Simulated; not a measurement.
**Simulated STM of Ni(111)-(√3×√3)R30°-H, hcp site**

Aim: Tersoff-Hamann images and vacuum spectra of Ni(111)-(√3×√3)R30°-H, hcp site.

Calculated with an electronic-structure code; plane-wave DFT, PBE-D3(BJ), built-in PAW, in the first sound run; inputs show where later runs differ.

### 1. Starting point

The cell holds 13 atoms: 12 Ni and 1 H. Its edges and angles: a = 4.311 Å, b = 4.311 Å, c = 23.755 Å, α = 90.0°, β = 90.0°, γ = 60.0°. Vacuum lies along c.

### 2. Relaxation

The structure is relaxed first, because levels and dipoles at a surface follow the positions of the outer atoms.

input.yaml reads:

```yaml
crystal:
  lattice:
    - [4.3111019473, 0.0, 0.0]
    - [2.1555509736, 3.7335238047, 0.0]
    - [0.0, 0.0, 23.7552513246]
  atoms:
    - { symbol: Ni, position: [0.0, 0.0, 0.3578156208], spin: 0.7 }
    - { symbol: Ni, position: [0.33333333, 0.33333333, 0.3578156208], spin: 0.7 }
    - { symbol: Ni, position: [0.66666667, 0.66666667, 0.3578156208], spin: 0.7 }
    - { symbol: Ni, position: [0.0, 0.66666667, 0.4433660921], spin: 0.7 }
    - { symbol: Ni, position: [0.33333333, 0.0, 0.4433660921], spin: 0.7 }
    - { symbol: Ni, position: [0.66666667, 0.33333333, 0.4433660921], spin: 0.7 }
    - { symbol: Ni, position: [0.0, 0.33333333, 0.5289165635], spin: 0.7 }
    - { symbol: Ni, position: [0.33333333, 0.66666667, 0.5289165635], spin: 0.7 }
    - { symbol: Ni, position: [0.66666667, 0.0, 0.5289165635], spin: 0.7 }
    - { symbol: Ni, position: [0.0, 0.0, 0.6144670348], spin: 0.7 }
    - { symbol: Ni, position: [0.33333333, 0.33333333, 0.6144670348], spin: 0.7 }
    - { symbol: Ni, position: [0.66666667, 0.66666667, 0.6144670348], spin: 0.7 }
    - { symbol: H, position: [0.6666666667, 1.0, 0.6421843792] }
magnetization:
  spin_polarized: true
kpoints:
  mp_grid: { grid: [8, 8, 1] }
hamiltonian:
  xc: pbe
  dispersion: d3bj
scf:
  occupations: { method: fermi_dirac, width: 0.1 }
  convergence: { dr2_threshold: 1.0e-08 }
efield:
  axis: 3
  dipole_correction: true
  ramp_position: 0.97
  ramp_width: 0.06
relax:
  f_tol: 0.015
  max_steps: 90
  constraints: [{ sites: [0, 1, 2, 3, 4, 5] }]
output:
  write_potential: true
  write_density: true
  volumetric_format: npy
```

Run with:

```
$ dft run input.yaml --threads 4 --pin off --max-ram 12288MiB --backend cpu --events-out ev --progress --plain --runs-dir out
```

Numbers of over 12 decimals in the logs are rounded to 6 here.

The log of the run:

```text
Engine: dft, aarch64-unknown-linux-gnu
Pseudopotentials: kind: paw
Pseudopotential: Ni, paw, valence charge 18, recommended cutoff 420 eV (normal), Ni.paw
Pseudopotential: H, paw, valence charge 1, recommended cutoff 420 eV (normal), H.paw
Functional definition: PBE
  parameter kappa = 0.804
  parameter beta = 0.066725
  exchange = pbe_x(kappa = kappa, mu = beta*pi^2/3)
  correlation = pbe_c(beta = beta)
Crystal: 13 atoms, lattice volume = 382.355 Å³
Basis set: ecut = 420 eV, 7405 PW (Γ), exchange–correlation on 60×60×320 points (8 copies of the dense FFT grid, shifted against one another)
Bands: 136, of which v1, the nominal top of the filled ones, is band 109 counted from 1 (108 counted from 0)
Symmetry: 6 space group operations
k-points: 10 of 64 (time reversal used)
Non-local potential: Ni, projectors of the file, l = 0: 3, l = 1: 2, l = 2: 3, l = 3: 1
Non-local potential: H, projectors of the file, l = 0: 2, l = 1: 1
PAW form: soft (Blöchl's): semilocal exchange-correlation on the pseudo side does not see the compensation charge
PAW one-centre angular grid: Ni, 590 points (default); XC on 64 Gauss nodes
PAW one-centre angular grid: H, 110 points (default); XC on 64 Gauss nodes
Initial density: superposition of atomic densities (neutral atoms: chi_scale 0, normalization atom)
Starting moments: Σ|m| = 8.4 μB on 12 of 13 sites
Initial wavefunctions: pseudopotential atomic-orbital guess
Functional: x = pbe(κ = 0.804, μ = 0.219515), c = pbe(β = 0.066725)
SCF iter   1: F=—  HF=-70082.221152 eV  |F-HF|=—  |Δ(HF+E_count)|=         —  Δρ=2.98e-2 (↑1.25e-2 ↓2.98e-2)  dr2=8.10e0  dr2_m=6.57e-1  M=8.696 μB ∫|m|=9.193 μB  β_m=1.00  ethr=3.10e-3  p=-0.000 e·Å  D=-1.00e-6 V/Å  ΔV_dip=0.00 eV  dr2_dipole=1.49e-2  V_vac-E_F(+/−)=7.25/7.25 eV  ⟨swp⟩=9.6  Hψ=13559  notcnv=0  defer=140
Mixer restart at iter 1: flushing history
efield: sawtooth ramp at fractional position 0.9700 (set: `efield.ramp_position`, or a place that a band, a saddle search or an elastic batch's reference lends), width 0.0600; the density the first Hamiltonian is built on has a dipole p = -0.000 e·Å; the dipole correction subtracts the counter field D = -1.00e-6 V/Å, which shifts the + side's vacuum level by +0.00 eV against the − side's; the planar-averaged density in the ramp window peaks in size at 1.1e-5 e/Å³
preconditioner: auto → LDOS  [metal: Δε(μ)=0.019 eV  Ē_g=7.377 eV  σ=0.100 eV  W_gap=0.05  n_scr=96 (ndim 8)  ℏωp=20.9 eV  f_vac=0.596  D(μ)=23.36/eV (n_scr^D=228)]
spin=Collinear: LDOS preconditioning applied to the charge; magnetization (m = ρ↑ − ρ↓) channel mixes plain (no charge-response kernel on spin).
SCF iter   2: F=—  HF=-70084.168793 eV  |F-HF|=—  |Δ(HF+E_count)|=    1.95e0  Δρ=1.13e-2 (↑1.13e-2 ↓9.85e-3)  dr2=1.47e0  dr2_m=1.31e-2  M=8.483 μB ∫|m|=9.368 μB  β_m=0.33  ethr=3.10e-3  p=-0.004 e·Å  D=-1.91e-3 V/Å  ΔV_dip=0.05 eV  dr2_dipole=1.75e-3  V_vac-E_F(+/−)=6.48/6.43 eV  ⟨swp⟩=2.5  Hψ=4494  notcnv=0  defer=247
density mixer auto → msr1: a metal under ldos (density of states about μ 3.69 of a free-electron gas's, 96 screened modes)
SCF iter   3: F=—  HF=-70088.322656 eV  |F-HF|=—  |Δ(HF+E_count)|=    4.15e0  Δρ=6.01e-3 (↑6.01e-3 ↓5.92e-3)  dr2=4.03e-1  dr2_m=1.63e-2  M=8.423 μB ∫|m|=9.396 μB  β_m=0.54  ethr=6.76e-4  p=-0.003 e·Å  D=-1.22e-3 V/Å  ΔV_dip=0.03 eV  dr2_dipole=4.46e-7  V_vac-E_F(+/−)=5.98/5.95 eV  ⟨swp⟩=2.8  Hψ=4341  notcnv=0  defer=251
SCF iter   4: F=—  HF=-70092.726981 eV  |F-HF|=—  |Δ(HF+E_count)|=    4.40e0  Δρ=7.70e-3 (↑4.69e-3 ↓7.70e-3)  dr2=3.33e-1  dr2_m=2.57e-2  M=8.079 μB ∫|m|=9.199 μB  β_m=0.77  ethr=1.86e-4  p=0.004 e·Å  D=2.01e-3 V/Å  ΔV_dip=-0.05 eV  dr2_dipole=3.85e-3  V_vac-E_F(+/−)=5.36/5.40 eV  ⟨swp⟩=3.5  Hψ=5680  notcnv=0  defer=240
SCF iter   5: F=—  HF=-70093.537342 eV  |F-HF|=—  |Δ(HF+E_count)|=   8.10e-1  Δρ=4.42e-3 (↑2.84e-3 ↓4.42e-3)  dr2=9.32e-2  dr2_m=1.64e-2  M=7.733 μB ∫|m|=8.898 μB  β_m=0.82  ethr=1.53e-4  p=-0.002 e·Å  D=-7.72e-4 V/Å  ΔV_dip=0.02 eV  dr2_dipole=4.55e-4  V_vac-E_F(+/−)=5.12/5.10 eV  ⟨swp⟩=2.4  Hψ=4690  notcnv=0  defer=245
SCF iter   6: F=—  HF=-70093.549849 eV  |F-HF|=—  |Δ(HF+E_count)|=         —  Δρ=6.08e-3 (↑3.25e-3 ↓6.08e-3)  dr2=8.40e-2  dr2_m=5.81e-2  M=7.421 μB ∫|m|=8.541 μB  β_m=0.82  ethr=4.29e-5  p=0.003 e·Å  D=1.58e-3 V/Å  ΔV_dip=-0.04 eV  dr2_dipole=8.40e-3  V_vac-E_F(+/−)=5.15/5.19 eV  ⟨swp⟩=2.2  Hψ=4806  notcnv=0  defer=254
SCF iter   7: F=—  HF=-70093.542768 eV  |F-HF|=—  |Δ(HF+E_count)|=   7.08e-3  Δρ=1.79e-3 (↑1.28e-3 ↓1.79e-3)  dr2=2.41e-2  dr2_m=2.60e-3  M=7.382 μB ∫|m|=8.478 μB  β_m=0.83  ethr=3.87e-5  p=-0.005 e·Å  D=-2.41e-3 V/Å  ΔV_dip=0.06 eV  dr2_dipole=1.06e-3  V_vac-E_F(+/−)=5.13/5.07 eV  ⟨swp⟩=2.0  Hψ=4313  notcnv=0  defer=251
SCF iter   8: F=—  HF=-70093.551465 eV  |F-HF|=—  |Δ(HF+E_count)|=   8.70e-3  Δρ=2.03e-3 (↑1.97e-3 ↓2.03e-3)  dr2=3.94e-2  dr2_m=2.10e-4  M=7.364 μB ∫|m|=8.451 μB  β_m=0.62  ethr=1.11e-5  p=0.000 e·Å  D=1.49e-6 V/Å  ΔV_dip=-0.00 eV  dr2_dipole=1.21e-3  V_vac-E_F(+/−)=5.09/5.09 eV  ⟨swp⟩=2.8  Hψ=5516  notcnv=0  defer=254
SCF iter   9: F=—  HF=-70093.539822 eV  |F-HF|=—  |Δ(HF+E_count)|=   1.16e-2  Δρ=5.07e-4 (↑5.07e-4 ↓4.65e-4)  dr2=2.60e-3  dr2_m=9.05e-5  M=7.358 μB ∫|m|=8.447 μB  β_m=0.67  ethr=1.11e-5  p=-0.003 e·Å  D=-1.21e-3 V/Å  ΔV_dip=0.03 eV  dr2_dipole=1.72e-4  V_vac-E_F(+/−)=5.10/5.07 eV  ⟨swp⟩=2.1  Hψ=4288  notcnv=0  defer=254
SCF iter  10: F=—  HF=-70093.539065 eV  |F-HF|=—  |Δ(HF+E_count)|=   7.57e-4  Δρ=2.43e-4 (↑2.07e-4 ↓2.43e-4)  dr2=4.01e-4  dr2_m=1.69e-5  M=7.355 μB ∫|m|=8.445 μB  β_m=0.64  ethr=1.20e-6  p=-0.003 e·Å  D=-1.57e-3 V/Å  ΔV_dip=0.04 eV  dr2_dipole=6.73e-7  V_vac-E_F(+/−)=5.10/5.07 eV  ⟨swp⟩=2.0  Hψ=4023  notcnv=0  defer=253
SCF iter  11: F=—  HF=-70093.539020 eV  |F-HF|=—  |Δ(HF+E_count)|=   4.44e-5  Δρ=6.39e-5 (↑5.12e-5 ↓6.39e-5)  dr2=1.61e-5  dr2_m=1.00e-5  M=7.353 μB ∫|m|=8.444 μB  β_m=0.65  ethr=1.85e-7  p=-0.004 e·Å  D=-1.67e-3 V/Å  ΔV_dip=0.04 eV  dr2_dipole=3.54e-7  V_vac-E_F(+/−)=5.11/5.07 eV  ⟨swp⟩=2.0  Hψ=4606  notcnv=0  defer=253
SCF iter  12: F=—  HF=-70093.539027 eV  |F-HF|=—  |Δ(HF+E_count)|=   6.35e-6  Δρ=3.75e-5 (↑2.61e-5 ↓3.75e-5)  dr2=3.08e-6  dr2_m=2.97e-6  M=7.355 μB ∫|m|=8.445 μB  β_m=0.82  ethr=7.41e-9  p=-0.004 e·Å  D=-1.66e-3 V/Å  ΔV_dip=0.04 eV  dr2_dipole=6.35e-7  V_vac-E_F(+/−)=5.11/5.07 eV  ⟨swp⟩=3.5  Hψ=5569  notcnv=0  defer=253
[...]
SCF iter   5: F=—  HF=-70093.709911 eV  |F-HF|=—  |Δ(HF+E_count)|=   1.23e-5  Δρ=6.38e-5 (↑4.67e-5 ↓6.38e-5)  dr2=9.54e-6  dr2_m=7.22e-6  M=7.446 μB ∫|m|=8.539 μB  β_m=0.73  ethr=1.97e-8  p=-0.006 e·Å  D=-3.00e-3 V/Å  ΔV_dip=0.07 eV  dr2_dipole=3.84e-7  V_vac-E_F(+/−)=5.13/5.06 eV  ⟨swp⟩=2.0  Hψ=3954  notcnv=0  defer=253
SCF iter   6: F=—  HF=-70093.709917 eV  |F-HF|=—  |Δ(HF+E_count)|=   6.00e-6  Δρ=4.89e-5 (↑4.89e-5 ↓2.95e-5)  dr2=1.31e-5  dr2_m=1.22e-6  M=7.447 μB ∫|m|=8.539 μB  β_m=0.67  ethr=4.39e-9  p=-0.006 e·Å  D=-2.95e-3 V/Å  ΔV_dip=0.07 eV  dr2_dipole=8.51e-7  V_vac-E_F(+/−)=5.13/5.06 eV  ⟨swp⟩=3.0  Hψ=5481  notcnv=0  defer=253
SCF iter   7: F=—  HF=-70093.709913 eV  |F-HF|=—  |Δ(HF+E_count)|=   4.06e-6  Δρ=1.09e-5 (↑8.44e-6 ↓1.09e-5)  dr2=1.27e-6  dr2_m=5.63e-8  M=7.446 μB ∫|m|=8.539 μB  β_m=0.60  ethr=4.39e-9  p=-0.006 e·Å  D=-2.98e-3 V/Å  ΔV_dip=0.07 eV  dr2_dipole=6.88e-8  V_vac-E_F(+/−)=5.13/5.06 eV  ⟨swp⟩=2.2  Hψ=4547  notcnv=0  defer=253
SCF iter   8: F=—  HF=-70093.709912 eV  |F-HF|=—  |Δ(HF+E_count)|=   1.15e-7  Δρ=4.31e-6 (↑4.26e-6 ↓4.31e-6)  dr2=1.51e-7  dr2_m=1.50e-8  M=7.446 μB ∫|m|=8.538 μB  β_m=0.54  ethr=5.85e-10  p=-0.006 e·Å  D=-2.98e-3 V/Å  ΔV_dip=0.07 eV  dr2_dipole=2.42e-9  V_vac-E_F(+/−)=5.14/5.06 eV  ⟨swp⟩=3.2  Hψ=5316  notcnv=0  defer=253
SCF iter   9: F=—  HF=-70093.709912 eV  |F-HF|=—  |Δ(HF+E_count)|=   4.09e-8  Δρ=1.47e-6 (↑1.47e-6 ↓1.46e-6)  dr2=1.18e-8  dr2_m=4.22e-9  M=7.446 μB ∫|m|=8.538 μB  β_m=0.55  ethr=6.95e-11  p=-0.006 e·Å  D=-2.98e-3 V/Å  ΔV_dip=0.07 eV  dr2_dipole=2.12e-9  V_vac-E_F(+/−)=5.14/5.06 eV  ⟨swp⟩=2.2  Hψ=4122  notcnv=0  defer=253
SCF iter  10: F=—  HF=-70093.709912 eV  |F-HF|=—  |Δ(HF+E_count)|=   2.63e-8  Δρ=9.45e-7 (↑8.42e-7 ↓9.45e-7)  dr2=3.21e-9  dr2_m=1.55e-9  M=7.446 μB ∫|m|=8.538 μB  β_m=0.63  ethr=5.43e-12  p=-0.006 e·Å  D=-2.98e-3 V/Å  ΔV_dip=0.07 eV  dr2_dipole=1.29e-11  V_vac-E_F(+/−)=5.14/5.06 eV  ⟨swp⟩=2.3  Hψ=4390  notcnv=0  defer=253
SCF iter  11: F=-70093.709913 eV  HF=-70093.709913 eV  |F-HF|=7.28e-10  |Δ(HF+E_count)|=   2.39e-8  Δρ=7.11e-7 (↑1.72e-7 ↓7.11e-7)  dr2=3.61e-9  dr2_m=5.23e-10  M=7.446 μB ∫|m|=8.538 μB  ethr=1.48e-12  p=-0.006 e·Å  D=-2.98e-3 V/Å  ΔV_dip=0.07 eV  dr2_dipole=6.18e-10  V_vac-E_F(+/−)=5.14/5.06 eV  ⟨swp⟩=6.2  Hψ=17315  notcnv=0
SCF 4 converged in 11 iterations: F = -70093.709913 eV  dr2 = 3.61e-9
  greatest PAW one-centre occupation: 1.001 electrons in one spin orbital (limit 2), on the Ni atom at site 2 (counted from 0), in its partial waves of l = 1
relax step   4: F+E_penalty+E_count = -70093.70991251 eV  Δ(F+E_penalty+E_count) = -2.153e-3 eV  max|allowed force component| = 1.238e-2 eV/Å  Δτ_max = 0.0259 Å  (11 SCF iters, accepted)
NSCF: frozen V_eff on 10 k-points
the band table was solved once a step of the walk had ended and its energy, with any forces and stress, was formed, with the checks that follow a solve (14103 applications of the Hamiltonian). They found nothing against the state; the energy, forces and stress were not computed again (output.eigenvalues in the input reference)
WARN: The output density's exchange-correlation potential varies sharply where the density is thin. Do not read a vacuum level from v_tot or v_xc, or from such a field of the output density. On a cell that repeats whose density bears no net charge and no dipole along the vacuum's axis use v_es (v_loc + v_h of the components); under efield.dipole_correction with no amplitude use v_es + v_field, which holds any externa [...]
SCF converged after 11 iterations
Magnetization: 7.4459 μB (112.2229 up, 104.7771 down)
Absolute magnetization: 8.5470 μB (∫|ρ↑−ρ↓|, with the PAW one-centre terms)
Spin contamination: 0.1089 ħ² per cell (⟨S²⟩ above its minimum at these occupations)
Per-site moments (μB) at R_I (Å): [(0.708046, 1.026719), (0.708046, 1.026719), (0.708046, 1.026719), (0.716549, 1.011014), (0.716549, 1.011014), (0.716549, 1.011014), (0.677159, 1.014844), (0.677159, 1.014844), (0.711694, 1.011014), (0.493177, 0.701564), (0.493177, 0.701564), (0.493177, 0.701564), (-0.00670565, 0.701564)]
Free energy (F): -70093.709913 eV
Harris-Foulkes:  -70093.709913 eV  (|F-HF|=7.28e-10)
Internal energy: -70093.022039 eV  (E = F + TS)
E sigma→0 (E₀):  -70093.365976 eV
Entropy (-TS):   -0.687873 eV (-52.913 meV/atom)
Fermi energy:    2.946189 eV
Dipole field:    D = -0.002959 V/Å  (p = -0.006254 e·Å, saw-weighted, corrected)
Work function:   Φ+ = 5.1348 eV   Φ− = 5.0645 eV
Levels:          The Fermi level and band energies are counted from a zero that moves with the ramp; work functions are not
--- Per-component energies (eV) ---
  E_band       = -6676.389319
  E_kinetic    = 3394.506312
  E_local      = -509023.508193  (includes V_loc(G=0)·N_el)
  E_nonlocal   = 7641.295307
  E_hartree    = 249473.657245
  E_xc         = -1019.870262
  E_vxc        = -1314.512282  (∫ρ·V_xc dr)
  E_paw        = -19567.038006  (= ΣΔE_a)
  E_vpaw       = -6321.257280  (= ΣTr[D̂ρ^β])
  E_aug_tail   = 0.005536  (compensation charges beyond the density's cutoff)
  E_efield     = 0.000009  (sawtooth field / dipole correction)
  E_vefield    = -0.215942  (∫n·V_field dr)
  E_ewald      = 199012.140340
  E_disp       = -4.210328  (pairwise vdW)
  E_smearing   = -0.687873  (= −TS)
  E_closure    = -0.000000  (closes the sum)
  Σ components = -70093.709913   (vs F -70093.709913, Δ=0.00e0)
--- Forces (eV/Å), atoms counted from 1 ---
  atom   1  Ni     0.00757384     0.00000000     0.21468265
  atom   2  Ni    -0.00378692     0.00655914     0.21468265
  atom   3  Ni    -0.00378692    -0.00655914     0.21468265
  atom   4  Ni     0.00285606    -0.00494683    -0.21575066
  atom   5  Ni    -0.00571211    -0.00000000    -0.21575066
  atom   6  Ni     0.00285606     0.00494683    -0.21575066
  atom   7  Ni    -0.00000000     0.00000000     0.00133996
  atom   8  Ni     0.00000000    -0.00000000     0.00133996
  atom   9  Ni     0.00000000     0.00000000     0.00091289
  atom  10  Ni     0.00436081     0.00000000    -0.00426159
  atom  11  Ni    -0.00218040     0.00377657    -0.00426159
  atom  12  Ni    -0.00218040    -0.00377657    -0.00426159
  atom  13  H      0.00000000     0.00000000     0.01238264
  max |Σ_I F_I| component: 1.34e-5 eV/Å
--- Band table (eV; the first three rows and the last of 20) ---
  k-point 0 ↑: bands = [... 105 lower, 2.1849, 2.1849, 2.2078, 2.2255, 2.2255, 2.3464, 2.3464, 2.9139, ... 23 higher]
  k-point 1 ↑: bands = [... 105 lower, 2.1916, 2.2223, 2.2586, 2.2914, 2.3294, 2.3363, 2.6199, 3.5454, ... 23 higher]
  k-point 2 ↑: bands = [... 105 lower, 2.2568, 2.2803, 2.3204, 2.3637, 2.3699, 2.4198, 3.2222, 3.9743, ... 23 higher]
  k-point 9 ↓: bands = [... 105 lower, 2.8805, 2.8920, 2.8990, 2.9675, 3.0739, 3.1058, 3.1326, 3.1338, ... 23 higher]
--- Relaxed structure (4 steps of the walk, 4 accepted, 0 SCFs on fresh bases) ---
  F+E_penalty+E_count = -70093.70991251 eV   max|allowed force component| = 1.238e-2 eV/Å
  atoms:
    - { symbol: Ni, position: [-1.6666667277056908e-9, 0, 0.3578156208] }
    - { symbol: Ni, position: [0.333333, 0.333333, 0.3578156208] }
    - { symbol: Ni, position: [0.666667, 0.666667, 0.3578156208] }
    - { symbol: Ni, position: [-5.551115123125783e-17, 0.666667, 0.443366] }
    - { symbol: Ni, position: [0.333333, 0.0, 0.443366] }
    - { symbol: Ni, position: [0.666667, 0.333333, 0.443366] }
    - { symbol: Ni, position: [-5.551115123125783e-17, 0.333333, 0.527428] }
    - { symbol: Ni, position: [0.333333, 0.666667, 0.527428] }
    - { symbol: Ni, position: [0.666667, 0.0, 0.526946] }
    - { symbol: Ni, position: [-0.00154806, -1.710848541806026e-19, 0.611876] }
    - { symbol: Ni, position: [0.334881, 0.331785, 0.611876] }
    - { symbol: Ni, position: [0.666667, 0.668215, 0.611876] }
    - { symbol: H, position: [0.666667, 1.000000, 0.650610] }
```

Run time: 3.2 min. Hardware: 4 threads of Arm Neoverse V1, shared host; peak memory 1.6 GiB.

The steps of the relaxation:

```csv
step,energy less that of the first step (eV),largest force component (eV/Å)
1,0.0000,1.1580
2,-0.1038,0.7462
3,-0.1687,0.1350
4,-0.1709,0.0124
```

The run keeps the 6 symmetry operations that it works with, so distortions that break them were not tested.

The atoms that moved most (Å):

```csv
atom,dx,dy,dz,length
H13,0.000,0.000,0.200,0.200
Ni11,0.003,-0.006,-0.062,0.062
Ni10,-0.007,0.000,-0.062,0.062
Ni12,0.003,0.006,-0.062,0.062
Ni9,0.000,0.000,-0.047,0.047
Ni7,0.000,0.000,-0.035,0.035
Ni8,0.000,0.000,-0.035,0.035
```

Numbers from this step:

* energy at zero smearing: -70093.3660 eV
* total moment: 7.446 μB
* work function, upper face: 5.135 eV
* work function, lower face: 5.064 eV
* dipole along the normal: -0.006254 e·Å
* step between the vacuum levels: 0.07029 eV

Site moment by atom:

```csv
atom,site moment (μB)
Ni1,0.708
Ni2,0.708
Ni3,0.708
Ni4,0.717
Ni5,0.717
Ni6,0.717
Ni7,0.677
Ni8,0.677
Ni9,0.712
Ni10,0.493
Ni11,0.493
Ni12,0.493
H13,-0.007
```

The relaxation took 4 steps and lowered the energy by 0.17 eV; the largest force on the free atoms ends at 0.012 eV/Å.

The work function of the upper face is 5.13 eV.

(Part 1 of 3 ends here.)

[Logs are printed without paths, hosts, clocks, repeated set-up lines and the standing remarks that a program may print on its own settings, such as how far it seeks lower states.]

[Hosts, paths, dates, database ids (printed as entryN), source tags and the programs' standing remarks are cut or masked in the printed files.]
